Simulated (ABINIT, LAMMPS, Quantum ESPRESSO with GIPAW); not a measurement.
# Reading the 17O spectrum of a model amorphous phosphorus-doped silica

The model is an amorphous phosphorus-doped silica of 53 atoms, P4Si13O36, relaxed by DFT. Its 17O parameters were calculated by GIPAW (PBE, shifts against liquid water), field gradients by PAW.

Simulated spectrum: 17O fast MAS, 18.8 T (108.6 MHz), central transition to second order, lines broadened by 12 ppm; rigid lattice, with dipolar and J couplings and satellite transitions left out.

δ (ppm), intensity and a bar:
```
    167.5       0.00 
    160.9       0.00 
    154.3       0.00 
    147.7       0.00 
    141.1       0.00 
    134.5       0.00 
    127.9       0.01 
    121.3       0.01 
    114.7       0.05 ##
    108.1       0.16 #####
    101.5       0.25 ########
     99.3       0.26 ########
     95.0       0.24 #######
     88.4       0.18 ######
     81.8       0.18 #####
     75.2       0.27 ########
     68.6       0.42 #############
     62.0       0.54 ################
     55.4       0.58 ##################
     48.8       0.62 ###################
     42.2       0.79 ########################
     35.6       0.97 #############################
     31.2       1.00 ##############################
     29.0       0.99 ##############################
     22.4       0.83 #########################
     15.8       0.55 #################
      9.2       0.30 #########
      2.6       0.13 ####
     -4.0       0.05 ##
    -10.6       0.02 #
    -17.2       0.01 
    -23.8       0.01 
    -30.4       0.00 
    -37.0       0.00 
    -43.6       0.00 
    -50.2       0.00 
    -56.8       0.00 
    -62.9       0.00
```

Well-separated maxima, weaker and overlapping ones left out (ppm: height): 99.3: 0.26, 31.2: 1.00.

| line | δ_iso (ppm) | \|C_Q\| (MHz) | η_Q |
| --- | --- | --- | --- |
| 1 | 118.0 | 7.75 | 0.44 |
| 2 | 113.2 | 4.38 | 0.05 |
| 3 | 110.2 | 4.44 | 0.23 |
| 4 | 108.1 | 8.01 | 0.37 |
| 5 | 106.7 | 4.49 | 0.33 |
| 6 | 97.5 | 7.04 | 0.33 |
| 7 | 89.9 | 7.37 | 0.06 |
| 8 | 81.5 | 6.02 | 0.22 |
| 9 | 80.9 | 7.03 | 0.16 |
| 10 | 78.6 | 7.55 | 0.04 |
| 11 | 78.3 | 5.92 | 0.23 |
| 12 | 78.1 | 7.11 | 0.24 |
| 13 | 78.0 | 7.19 | 0.11 |
| 14 | 77.5 | 6.98 | 0.23 |
| 15 | 71.1 | 7.16 | 0.15 |
| 16 | 69.8 | 6.15 | 0.38 |
| 17 | 68.6 | 6.03 | 0.18 |
| 18 | 66.1 | 7.59 | 0.04 |
| 19 | 62.1 | 4.81 | 0.39 |
| 20 | 53.2 | 5.83 | 0.22 |
| 21 | 48.0 | 5.37 | 0.49 |
| 22 | 47.6 | 5.22 | 0.35 |
| 23 | 47.5 | 5.28 | 0.24 |
| 24 | 46.5 | 5.29 | 0.09 |
| 25 | 45.3 | 5.73 | 0.06 |
| 26 | 45.0 | 5.21 | 0.11 |
| 27 | 43.7 | 5.31 | 0.19 |
| 28 | 43.1 | 5.47 | 0.05 |
| 29 | 41.4 | 6.07 | 0.11 |
| 30 | 40.8 | 5.24 | 0.32 |
| 31 | 40.5 | 5.88 | 0.26 |
| 32 | 39.6 | 5.73 | 0.09 |
| 33 | 39.1 | 5.38 | 0.33 |
| 34 | 34.0 | 5.22 | 0.25 |
| 35 | 33.5 | 5.82 | 0.18 |
| 36 | 32.6 | 5.70 | 0.14 |

**Question.** What surrounds the O atoms behind each line?

In the model: bridging P-O-P: lines 1, 4; non-bridging P-O: lines 2, 3, 5; bridging P-O-Si: lines 6, 7, 9, 10, 12, 13, 14, 15, 18; bridging Si-O-Si: lines 8, 11, 16, 17, 19, 20, 21, 22, 23, 24, 25, 26, 27, 28, 29, 30, 31, 32, 33, 34, 35, 36. Some classes lie closer than the error of the calculation, or overlap, so these parameters alone don't settle every line.

| atom | surroundings | mean bond (Å) | bridge angle (°) | δ_iso (ppm) |
| --- | --- | --- | --- | --- |
| O35 | bridging P-O-P | 1.608 | 136 | 118.0 |
| O40 | non-bridging P-O | 1.462 | - | 113.2 |
| O22 | non-bridging P-O | 1.472 | - | 110.2 |
| O23 | bridging P-O-P | 1.609 | 140 | 108.1 |
| O19 | non-bridging P-O | 1.472 | - | 106.7 |
| O32 | bridging P-O-Si | 1.660 | 128 | 97.5 |
| O41 | bridging P-O-Si | 1.652 | 147 | 89.9 |
| O18 | bridging Si-O-Si | 1.701 | 142 | 81.5 |
| O46 | bridging P-O-Si | 1.632 | 137 | 80.9 |
| O29 | bridging P-O-Si | 1.606 | 161 | 78.6 |
| O34 | bridging Si-O-Si | 1.683 | 141 | 78.3 |
| O20 | bridging P-O-Si | 1.617 | 137 | 78.1 |
| O45 | bridging P-O-Si | 1.616 | 149 | 78.0 |
| O36 | bridging P-O-Si | 1.613 | 143 | 77.5 |
| O43 | bridging P-O-Si | 1.618 | 147 | 71.1 |
| O33 | bridging Si-O-Si | 1.657 | 157 | 69.8 |
| O53 | bridging Si-O-Si | 1.656 | 144 | 68.6 |
| O25 | bridging P-O-Si | 1.625 | 164 | 66.1 |
| O39 | bridging Si-O-Si | 1.620 | 136 | 62.1 |
| O27 | bridging Si-O-Si | 1.646 | 127 | 53.2 |
| O44 | bridging Si-O-Si | 1.611 | 148 | 48.0 |
| O48 | bridging Si-O-Si | 1.627 | 133 | 47.6 |
| O37 | bridging Si-O-Si | 1.626 | 137 | 47.5 |
| O30 | bridging Si-O-Si | 1.613 | 152 | 46.5 |
| O52 | bridging Si-O-Si | 1.618 | 163 | 45.3 |
| O42 | bridging Si-O-Si | 1.611 | 149 | 45.0 |
| O49 | bridging Si-O-Si | 1.626 | 147 | 43.7 |
| O38 | bridging Si-O-Si | 1.617 | 153 | 43.1 |
| O26 | bridging Si-O-Si | 1.652 | 150 | 41.4 |
| O21 | bridging Si-O-Si | 1.634 | 137 | 40.8 |
| O31 | bridging Si-O-Si | 1.637 | 151 | 40.5 |
| O51 | bridging Si-O-Si | 1.627 | 159 | 39.6 |
| O28 | bridging Si-O-Si | 1.637 | 133 | 39.1 |
| O50 | bridging Si-O-Si | 1.608 | 146 | 34.0 |
| O24 | bridging Si-O-Si | 1.631 | 148 | 33.5 |
| O47 | bridging Si-O-Si | 1.619 | 150 | 32.6 |

Non-bridging oxygens have smaller couplings than bridging ones (mean P_Q 4.5 against 6.2 MHz). Over the 22 sites of class bridging Si-O-Si, δ_iso rises with the mean bond length, by 4.5 ppm for each 0.01 Å (correlation +0.76). The shares of structural units belong to this one small cell, cooled at 20 K/ps, and are not those of a real glass. In tests on quartz and corundum these datasets gave field gradients at O and Al 7 to 9 % below those of a second PAW code. The response used a single k-point, (¼, ¼, ¼). In tests on three oxide cells of about 25 atoms that left errors of 1 to 3.5 ppm on Si and Al, under 1 ppm on B, Li and H and 5 to 12 ppm on O (r.m.s., against a shifted 2×2×2 mesh); other nuclei were not tested. Spans missed by up to 10 ppm on Si and Al and by tens of ppm on O, so none are given for anions. The reference line of 17O has a scatter of 5.2 ppm.

Measured cost of this study's runs, whether or not they are used above (PBE, Si13P4O36, 53 atoms), all on 4 MPI ranks of Arm Neoverse V2, shared host:

| program | run | k-mesh | cutoff | wall time |
| --- | --- | --- | --- | --- |
| Quantum ESPRESSO's pw.x | SCF | 1×1×1 | 50 Ry | 5.7 min |
| Quantum ESPRESSO's gipaw.x | NMR shieldings | 1×1×1 | 50 Ry | 38 min |

Each time is that of one step. Some steps read the files of earlier runs, which need not all be listed here.

[Logs are printed without paths, hosts, clocks, repeated set-up lines and the standing remarks that a program may print on its own settings, such as how far it seeks lower states.]

[Hosts, paths, dates, database ids (printed as entryN), source tags and the programs' standing remarks are cut or masked in the printed files.]

[Where a shifted k mesh is named, it is that of the shielding runs; field gradients and relaxations by the unnamed code can have run on the unshifted mesh.]

[This study's Quantum ESPRESSO runs used a patched development version (8.0dev).]
